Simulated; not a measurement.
**Scatterers in a linear Be chain**

Aim: how strongly do single defects scatter electrons in this chain?

Calculated with an electronic-structure code; DFT PBE, plane waves, PAW; relaxation of a chain's period, in the first sound run; inputs show where later runs differ.

## (1) Set-up

The cell holds 1 atom: 1 Be. Its edges and angles: a = 7.500 Å, b = 7.500 Å, c = 1.786 Å, α = 90.0°, β = 90.0°, γ = 90.0°. Vacuum lies along a and b. The structure's axis is c.

## (2) The relaxed wire

Band widths follow the bond lengths, so the chain is relaxed first. The atoms and the third cell vector are free; the box across stays fixed as vacuum. Moments are seeded so that a magnetic state can form if it lies lower. A Fermi-Dirac smearing is set since the result may be a metal. The pressure printed is a third of the stress's trace over the whole box, vacuum included; only the stress along the axis is relaxed.

input.yaml reads:

```yaml
crystal:
  lattice:
    - [7.5, 0.0, 0.0]
    - [0.0, 7.5, 0.0]
    - [0.0, 0.0, 1.7856]
  atoms:
    - { symbol: Be, position: [0.5, 0.5, 0.0], spin: 0.5 }
magnetization:
  spin_polarized: true
kpoints:
  mp_grid: { grid: [1, 1, 45] }
scf:
  occupations: { method: fermi_dirac, width: 0.05 }
hamiltonian:
  xc: pbe
relax:
  cell: { fix: [a, b, alpha, beta, gamma] }
  max_steps: 60
```

Launch:

```sh
dft run input.yaml --threads 4 --pin off --max-ram 8192MiB --backend cpu --events-out ev --progress --plain --runs-dir out
```

Numbers of over 12 decimals in the logs are rounded to 6 here.

The log of the run:

```text
Engine: dft, aarch64-unknown-linux-gnu
Pseudopotentials: kind: paw
Pseudopotential: Be, paw, valence charge 2, recommended cutoff 420 eV (normal), Be.paw
Functional definition: PBE
  parameter kappa = 0.804
  parameter beta = 0.066725
  exchange = pbe_x(kappa = kappa, mu = beta*pi^2/3)
  correlation = pbe_c(beta = beta)
Crystal: 1 atoms, lattice volume = 100.440 Å³
Basis set: ecut = 420 eV, 1925 PW (Γ), exchange–correlation on 108×108×24 points (8 copies of the dense FFT grid, shifted against one another)
Bands: 6, of which v1, the nominal top of the filled ones, is band 1 counted from 1 (0 counted from 0)
Symmetry: 16 space group operations
Space group: P4/mmm (ITA 123), of the structure as read, at distance tolerance 4.6e-5 Å
Magnetic group: BNS 123.339 (UNI 999), of the structure as read, at distance tolerance 4.6e-5 Å
k-points: 23 of 45
Non-local potential: Be, projectors of the file, l = 0: 2, l = 1: 2, l = 2: 1
PAW form: soft (Blöchl's): semilocal exchange-correlation on the pseudo side does not see the compensation charge
PAW one-centre angular grid: Be, 110 points (default); XC on 64 Gauss nodes
Initial density: superposition of atomic densities (neutral atoms: chi_scale 0, normalization atom)
Starting moments: Σ|m| = 0.5 μB on 1 of 1 site
Initial wavefunctions: pseudopotential atomic-orbital guess
Functional: x = pbe(κ = 0.804, μ = 0.219515), c = pbe(β = 0.066725)
SCF iter   1: F=—  HF=-90.398070 eV  |F-HF|=—  |Δ(HF+E_count)|=         —  Δρ=2.21e-2 (↑1.75e-2 ↓2.21e-2)  dr2=2.02e0  dr2_m=3.43e-2  M=0.004 μB ∫|m|=0.012 μB  β_m=0.30  ethr=3.10e-3  ⟨swp⟩=5.9  Hψ=3083  notcnv=0
preconditioner: auto → none  [insulator: Δε(μ)=0.378 eV  Ē_g=9.934 eV  σ=0.050 eV  W_gap=0.95  n_scr=8 (ndim 8)  ℏωp=5.2 eV  f_vac=0.490  D(μ)=0.08/eV (n_scr^D=0)  ε∞_Penn≈1.3]
SCF iter   2: F=—  HF=-89.950311 eV  |F-HF|=—  |Δ(HF+E_count)|=   4.48e-1  Δρ=1.11e-2 (↑1.02e-2 ↓1.11e-2)  dr2=5.73e-1  dr2_m=7.03e-3  M=0.117 μB ∫|m|=0.117 μB  β_m=0.30  ethr=3.10e-3  ⟨swp⟩=2.5  Hψ=876  notcnv=0  defer=28
preconditioner: auto → LDOS  [metal: Δε(μ)=0.019 eV  Ē_g=9.163 eV  σ=0.050 eV  W_gap=0.09  n_scr=8 (ndim 8)  ℏωp=5.2 eV  f_vac=0.525  D(μ)=1.29/eV (n_scr^D=8)]
spin=Collinear: LDOS preconditioning applied to the charge; magnetization (m = ρ↑ − ρ↓) channel mixes plain (no charge-response kernel on spin).
SCF iter   3: F=—  HF=-89.830781 eV  |F-HF|=—  |Δ(HF+E_count)|=   1.20e-1  Δρ=3.84e-3 (↑2.91e-3 ↓3.84e-3)  dr2=7.64e-2  dr2_m=8.79e-4  M=0.364 μB ∫|m|=0.364 μB  β_m=1.00  ethr=3.10e-3  ⟨swp⟩=2.5  Hψ=516  notcnv=0  defer=28
SCF iter   4: F=—  HF=-89.813281 eV  |F-HF|=—  |Δ(HF+E_count)|=   1.75e-2  Δρ=2.35e-3 (↑2.35e-3 ↓7.82e-4)  dr2=3.58e-3  dr2_m=1.77e-3  M=0.360 μB ∫|m|=0.360 μB  β_m=1.00  ethr=3.10e-3  ⟨swp⟩=2.8  Hψ=444  notcnv=0  defer=28
SCF iter   5: F=—  HF=-89.819993 eV  |F-HF|=—  |Δ(HF+E_count)|=   6.71e-3  Δρ=1.61e-3 (↑6.78e-4 ↓1.61e-3)  dr2=2.90e-3  dr2_m=1.02e-3  M=0.405 μB ∫|m|=0.405 μB  β_m=1.00  ethr=1.79e-4  ⟨swp⟩=2.3  Hψ=519  notcnv=0  defer=33
SCF iter   6: F=—  HF=-89.821635 eV  |F-HF|=—  |Δ(HF+E_count)|=   1.64e-3  Δρ=1.03e-3 (↑3.94e-4 ↓1.03e-3)  dr2=1.19e-3  dr2_m=3.36e-4  M=0.427 μB ∫|m|=0.427 μB  β_m=1.00  ethr=1.45e-4  ⟨swp⟩=2.1  Hψ=374  notcnv=0  defer=33
SCF iter   7: F=—  HF=-89.822060 eV  |F-HF|=—  |Δ(HF+E_count)|=   4.24e-4  Δρ=4.29e-4 (↑4.29e-4 ↓1.16e-4)  dr2=2.75e-4  dr2_m=3.19e-5  M=0.429 μB ∫|m|=0.429 μB  β_m=1.00  ethr=5.93e-5  ⟨swp⟩=2.1  Hψ=484  notcnv=0  defer=33
SCF iter   8: F=—  HF=-89.821986 eV  |F-HF|=—  |Δ(HF+E_count)|=   7.35e-5  Δρ=2.81e-4 (↑2.81e-4 ↓1.15e-4)  dr2=1.98e-4  dr2_m=7.44e-6  M=0.431 μB ∫|m|=0.431 μB  β_m=0.30  ethr=1.38e-5  ⟨swp⟩=1.9  Hψ=293  notcnv=0  defer=33
Mixer restart at iter 8: flushing history
spin-set hold released at iteration 8 (site moments contracting): the magnetisation degrees of freedom join the quasi-Newton model from the next iteration; the mixer history was flushed
SCF iter   9: F=—  HF=-89.821925 eV  |F-HF|=—  |Δ(HF+E_count)|=   6.16e-5  Δρ=2.12e-4 (↑2.12e-4 ↓9.18e-5)  dr2=1.21e-4  dr2_m=3.96e-6  M=0.431 μB ∫|m|=0.431 μB  β_m=0.65  ethr=9.92e-6  ⟨swp⟩=1.4  Hψ=263  notcnv=0  defer=33
SCF iter  10: F=—  HF=-89.821849 eV  |F-HF|=—  |Δ(HF+E_count)|=   7.60e-5  Δρ=4.09e-5 (↑4.09e-5 ↓3.39e-5)  dr2=4.17e-6  dr2_m=9.90e-8  M=0.433 μB ∫|m|=0.433 μB  β_m=0.82  ethr=6.05e-6  ⟨swp⟩=2.0  Hψ=297  notcnv=0  defer=33
SCF iter  11: F=—  HF=-89.821608 eV  |F-HF|=—  |Δ(HF+E_count)|=   2.41e-4  Δρ=1.16e-5 (↑1.05e-5 ↓1.16e-5)  dr2=2.21e-7  dr2_m=4.87e-8  M=0.434 μB ∫|m|=0.434 μB  β_m=0.91  ethr=2.09e-7  ⟨swp⟩=2.0  Hψ=455  notcnv=0  defer=33
SCF iter  12: F=—  HF=-89.821608 eV  |F-HF|=—  |Δ(HF+E_count)|=   2.83e-7  Δρ=5.73e-6 (↑3.98e-6 ↓5.73e-6)  dr2=3.60e-8  dr2_m=8.84e-9  M=0.434 μB ∫|m|=0.434 μB  β_m=0.96  ethr=5.00e-9  ⟨swp⟩=3.7  Hψ=530  notcnv=0
SCF iter  13: F=—  HF=-89.821608 eV  |F-HF|=—  |Δ(HF+E_count)|=   5.81e-8  Δρ=1.00e-6 (↑4.52e-7 ↓1.00e-6)  dr2=9.09e-10  dr2_m=2.60e-10  M=0.434 μB ∫|m|=0.434 μB  β_m=0.98  ethr=1.80e-9  ⟨swp⟩=3.2  Hψ=505  notcnv=0
SCF iter  14: F=-89.821608 eV  HF=-89.821608 eV  |F-HF|=3.60e-11  |Δ(HF+E_count)|=   1.17e-9  Δρ=9.47e-8 (↑6.01e-8 ↓9.47e-8)  dr2=8.61e-12  dr2_m=4.07e-12  M=0.434 μB ∫|m|=0.434 μB  ethr=4.54e-11  ⟨swp⟩=2.8  Hψ=478  notcnv=0
SCF 1 converged in 14 iterations: F = -89.821608 eV  dr2 = 8.61e-12
  greatest PAW one-centre occupation: 0.578 electrons in one spin orbital (limit 2), on the Be atom at site 0 (counted from 0), in its partial waves of l = 1
relax step   1: F+E_penalty+E_count = -89.82160799 eV  Δ(F+E_penalty+E_count) = +0.000e0 eV  max|allowed force component| = 0.000e0 eV/Å  Δτ_max = 0.0000 Å  P = +3.324 GPa  Ω = 100.440 Å³  fix = [a, b, alpha, beta, gamma]  reactions: a -0.010, b -0.010 GPa  (14 SCF iters, dr2 threshold 1.00e-7 eV, accepted)
Crystal: 1 atoms, lattice volume = 105.336 Å³
Basis set: ecut = 420 eV, 2031 PW (Γ), exchange–correlation on 108×108×24 points (8 copies of the dense FFT grid, shifted against one another)
Initial density: handed on by an earlier stage of this run
Starting moments: Σ|m| = 0.5 μB on 1 of 1 site; this step starts from the density that it was given
Initial wavefunctions: those handed on with the density
iter 1 solved again at ethr=5.01e-4 eV; its pass at ethr=3.10e-3 eV (dr2=1.00e-2 eV) is discarded
SCF iter   1: F=—  HF=-90.074686 eV  |F-HF|=—  |Δ(HF+E_count)|=         —  Δρ=2.06e-3 (↑2.06e-3 ↓5.84e-4)  dr2=9.62e-3  dr2_m=7.95e-4  M=0.388 μB ∫|m|=0.388 μB  β_m=0.30  ethr=5.01e-4  ⟨swp⟩=1.0  Hψ=3500  notcnv=0
[...]
SCF iter  12: F=-90.243271 eV  HF=-90.243271 eV  |F-HF|=2.00e-12  |Δ(HF+E_count)|=  3.08e-10  Δρ=4.32e-8 (↑4.32e-8 ↓2.66e-8)  dr2=1.71e-12  dr2_m=1.02e-12  M=0.095 μB ∫|m|=0.095 μB  ethr=1.00e-12  ⟨swp⟩=1.0  Hψ=756  notcnv=0
SCF 3 converged in 12 iterations: F = -90.243271 eV  dr2 = 1.71e-12
  greatest PAW one-centre occupation: 0.463 electrons in one spin orbital (limit 2), on the Be atom at site 0 (counted from 0), in its partial waves of l = 0
relax step   3: F+E_penalty+E_count = -90.24327053 eV  Δ(F+E_penalty+E_count) = -1.676e-1 eV  max|allowed force component| = 0.000e0 eV/Å  Δτ_max = 0.0000 Å  P = +1.412 GPa  Ω = 110.233 Å³  energy of the carried Pulay correction = -2.129e-4 eV  fix = [a, b, alpha, beta, gamma]  reactions: a -0.064, b -0.064 GPa  (12 SCF iters, dr2 threshold 1.00e-7 eV, accepted)
[...]
relax step   4: F+E_penalty+E_count = -90.34524456 eV  Δ(F+E_penalty+E_count) = -1.020e-1 eV  max|allowed force component| = 0.000e0 eV/Å  Δτ_max = 0.0000 Å  P = +0.658 GPa  Ω = 115.255 Å³  energy of the carried Pulay correction = -3.177e-4 eV  fix = [a, b, alpha, beta, gamma]  reactions: a -0.087, b -0.087 GPa  (9 SCF iters, dr2 threshold 1.00e-7 eV, accepted)
[...]
relax step   5: F+E_penalty+E_count = -90.38177986 eV  Δ(F+E_penalty+E_count) = -3.654e-2 eV  max|allowed force component| = 0.000e0 eV/Å  Δτ_max = 0.0000 Å  P = +0.048 GPa  Ω = 120.122 Å³  energy of the carried Pulay correction = -4.167e-4 eV  fix = [a, b, alpha, beta, gamma]  reactions: a -0.095, b -0.095 GPa  (8 SCF iters, dr2 threshold 1.00e-7 eV, accepted)
[...]
relax step   6: F+E_penalty+E_count = -90.38281929 eV  Δ(F+E_penalty+E_count) = -1.039e-3 eV  max|allowed force component| = 0.000e0 eV/Å  Δτ_max = 0.0000 Å  P = -0.053 GPa  Ω = 121.048 Å³  energy of the carried Pulay correction = -4.352e-4 eV  fix = [a, b, alpha, beta, gamma]  reactions: a -0.096, b -0.096 GPa  (6 SCF iters, dr2 threshold 1.00e-7 eV, accepted)
[...]
relax step   7: F+E_penalty+E_count = -90.38494445 eV  Δ(F+E_penalty+E_count) = -2.125e-3 eV  max|allowed force component| = 0.000e0 eV/Å  Δτ_max = 0.0000 Å  P = -0.038 GPa  Ω = 121.048 Å³  fix = [a, b, alpha, beta, gamma]  reactions: a -0.091, b -0.091 GPa  stress off target by 6.68e-2 GPa on what of the cell is left free  SCF on the basis re-selected at this cell (its energy is not comparable with the rows above)  (5 SCF iters)
[...]
relax step   8: F+E_penalty+E_count = -90.38498598 eV  Δ(F+E_penalty+E_count) = -4.153e-5 eV  max|allowed force component| = 0.000e0 eV/Å  Δτ_max = 0.0000 Å  P = -0.059 GPa  Ω = 121.249 Å³  energy of the carried Pulay correction = -3.040e-6 eV  fix = [a, b, alpha, beta, gamma]  reactions: a -0.091, b -0.091 GPa  (6 SCF iters, dr2 threshold 1.11e-8 eV, accepted)
iter 1 solved again at ethr=1.03e-6 eV; its pass at ethr=3.10e-3 eV (dr2=2.05e-5 eV) is discarded
SCF iter   1: F=—  HF=-90.384990 eV  |F-HF|=—  |Δ(HF+E_count)|=         —  Δρ=3.86e-7 (↑3.82e-7 ↓3.86e-7)  dr2=9.51e-11  dr2_m=6.36e-14  M=-0.000 μB ∫|m|=0.000 μB  β_m=0.30  ethr=1.03e-6  ⟨swp⟩=2.4  Hψ=3428  notcnv=0
eigensolver tolerance schedule: the retry pair's looser diagonalisation over-reported the residual by 215752.82 of it (diagonalisation noise at an unbounded share of the residual, at the tolerance the schedule requests for it); recorded, not acted on — ethr = c·dr2/N_el stays at c = 1.0e-1
preconditioner: auto → none  [insulator: Δε(μ)=0.408 eV  Ē_g=7.047 eV  σ=0.050 eV  W_gap=0.96  n_scr=8 (ndim 8)  ℏωp=4.8 eV  f_vac=0.559  D(μ)=0.11/eV (n_scr^D=0)  ε∞_Penn≈1.5]
SCF iter   2: F=—  HF=-90.384990 eV  |F-HF|=—  |Δ(HF+E_count)|=   1.91e-8  Δρ=2.49e-7 (↑2.49e-7 ↓2.48e-7)  dr2=2.84e-11  dr2_m=3.70e-14  M=-0.000 μB ∫|m|=0.000 μB  β_m=0.36  ethr=4.76e-12  ⟨swp⟩=3.3  Hψ=408  notcnv=0
SCF iter   3: F=—  HF=-90.384990 eV  |F-HF|=—  |Δ(HF+E_count)|=   1.09e-8  Δρ=1.61e-7 (↑1.61e-7 ↓1.60e-7)  dr2=1.15e-11  dr2_m=2.08e-14  M=-0.000 μB ∫|m|=0.000 μB  β_m=0.67  ethr=1.00e-12  ⟨swp⟩=5.0  Hψ=622  notcnv=0
SCF iter   4: F=-90.384990 eV  HF=-90.384990 eV  |F-HF|=1.85e-12  |Δ(HF+E_count)|=   1.44e-8  Δρ=5.41e-9 (↑4.77e-9 ↓5.41e-9)  dr2=2.94e-14  dr2_m=1.11e-15  M=-0.000 μB ∫|m|=0.000 μB  ethr=1.00e-12  ⟨swp⟩=6.5  Hψ=740  notcnv=0
the starting moments were not kept: the SCF closed with an absolute magnetisation of 2.6e-8 μB, where they sum to 0.5 μB in size (1 site). That is at most 0.1 of that sum. Measured as dr2_m measures the in/out step, that magnetisation stands 2.0e-16 eV from none, at or under the dr2_threshold of 1.0e-11 eV: it is no larger than a step whose dr2_m would equal this threshold.
SCF 9 converged in 4 iterations: F = -90.384990 eV  dr2 = 2.94e-14
relax step   9: F+E_penalty+E_count = -90.38498971 eV  Δ(F+E_penalty+E_count) = -3.737e-6 eV  max|allowed force component| = 0.000e0 eV/Å  Δτ_max = 0.0000 Å  P = -0.059 GPa  Ω = 121.249 Å³  fix = [a, b, alpha, beta, gamma]  reactions: a -0.091, b -0.091 GPa  stress off target by 4.54e-3 GPa on what of the cell is left free  SCF on the basis re-selected at this cell (its energy is not comparable with the rows above)  (4 SCF iters)
basis re-selected at this cell: Δ(F+E_penalty+E_count) = -3.737e-6 eV, ΔP = +0.000 GPa vs the last step (what re-selecting the basis moved, of the pressure what is left beyond the Pulay correction that the steps carried, after the strain that the cell walked since its last selection, with what the two solves' SCF thresholds leave and, on support functions, any second-order correction that the steps lacked; it is no measure of the basis error at this ecutwfc). This SCF's stress stands 4.54e-3 GPa from its target on what of the cell is left free (relax.cell.stress_tol is 5.00e-2 GPa) and its largest allowed force component is 0.00e0 eV/Å (relax.f_tol is 1.00e-2 eV/Å): [rest of the remark cut]
SCF converged after 4 iterations
Magnetization: -0.0000 μB (1.0000 up, 1.0000 down)
Absolute magnetization: 0.0000 μB (∫|ρ↑−ρ↓|, with the PAW one-centre terms)
Spin contamination: 0.0000 ħ² per cell (⟨S²⟩ above its minimum at these occupations)
Per-site moments (μB) at R_I (Å): [(-6.337630675732297e-9, 0.889160)]
Free energy (F): -90.384990 eV
Harris-Foulkes:  -90.384990 eV  (|F-HF|=1.85e-12)
Internal energy: -90.383388 eV  (E = F + TS)
E sigma→0 (E₀):  -90.384189 eV
Entropy (-TS):   -0.001602 eV (-1.602 meV/atom)
Fermi energy:    -2.366432 eV
--- Per-component energies (eV) ---
  E_band       = -9.460112
  E_kinetic    = 15.191227
  E_local      = -48.256724  (includes V_loc(G=0)·N_el)
  E_nonlocal   = 5.845363
  E_hartree    = 18.012009
  E_xc         = -16.741741
  E_vxc        = -16.730265  (∫ρ·V_xc dr)
  E_paw        = -59.634336  (= ΣΔE_a)
  E_vpaw       = -1.533732  (= ΣTr[D̂ρ^β])
  E_aug_tail   = -0.000000  (compensation charges beyond the density's cutoff)
  E_ewald      = -4.799185
  E_smearing   = -0.001602  (= −TS)
  E_closure    = 0.000000  (closes the sum)
  Σ components = -90.384990   (vs F -90.384990, Δ=0.00e0)
--- Forces (eV/Å), atoms counted from 1 ---
  atom   1  Be     0.00000000     0.00000000     0.00000000
  max |Σ_I F_I| component: 1.58e-30 eV/Å
--- Stress (GPa, compression-positive) ---
       -0.090937       0.000000       0.000000
        0.000000      -0.090937       0.000000
        0.000000       0.000000       0.004545
  P = ⅓ Tr σ = -0.0591 GPa (-0.591 kbar)
--- Relaxed structure (7 steps of the walk, 7 accepted, 2 SCFs on fresh bases) ---
  F+E_penalty+E_count = -90.38498971 eV   max|allowed force component| = 0.000e0 eV/Å   (the final SCF, on the basis selected at the relaxed cell)
  cell:  # Å, volume = 121.2491 Å³
    - [7.5, 0.0, 0.0]
    - [0.0, 7.5, 0.0]
    - [0.0, 0.0, 2.155539]
  atoms:
    - { symbol: Be, position: [0.5, 0.5, 0.0] }
```

Wall time 6.5 s (4 threads of Arm Neoverse V1, shared host); peak memory 0.33 GiB; 23 s of CPU time.

The steps of the relaxation:

| step | energy less that of the first step (eV) | largest force component (eV/Å) | pressure (GPa) | volume (Å³) |
| --- | --- | --- | --- | --- |
| 1 | 0.0000 | 0.0000 | 3.32 | 100.44 |
| 2 | -0.2541 | 0.0000 | 2.24 | 105.34 |
| 3 | -0.4217 | 0.0000 | 1.41 | 110.23 |
| 4 | -0.5236 | 0.0000 | 0.66 | 115.25 |
| 5 | -0.5602 | 0.0000 | 0.05 | 120.12 |
| 6 | -0.5612 | 0.0000 | -0.05 | 121.05 |
| 7* | -0.5633 | 0.0000 | -0.04 | 121.05 |
| 8 | -0.5634 | 0.0000 | -0.06 | 121.25 |
| 9* | -0.5634 | 0.0000 | -0.06 | 121.25 |

Relaxation steps marked * repeat the geometry before them on a plane-wave basis chosen anew for their cell, so energy and pressure can jump there.

| cell as run | before | after | change |
| --- | --- | --- | --- |
| c (Å) | 1.786 | 2.156 | +20.7 % |

Final coordinates:

```xyz
1
Lattice="7.5000 0.0000 0.0000 0.0000 7.5000 0.0000 0.0000 0.0000 2.1555" Properties=species:S:1:pos:R:3
Be    3.7500    3.7500    0.0000
```

This step gave:

- energy at zero smearing: -90.3842 eV
- cell length along the wire: 2.156 Å

The cell's length comes to 2.156 Å with no moment. That is +21 % against the start, more than a small adjustment.

The cell grew by 20.7 % in its periodic edges.

[end of part 1 of 5]

[Logs are printed without paths, hosts, clocks, repeated set-up lines and the standing remarks that a program may print on its own settings, such as how far it seeks lower states.]

[Hosts, paths, dates, database ids (printed as entryN), source tags and the programs' standing remarks are cut or masked in the printed files.]
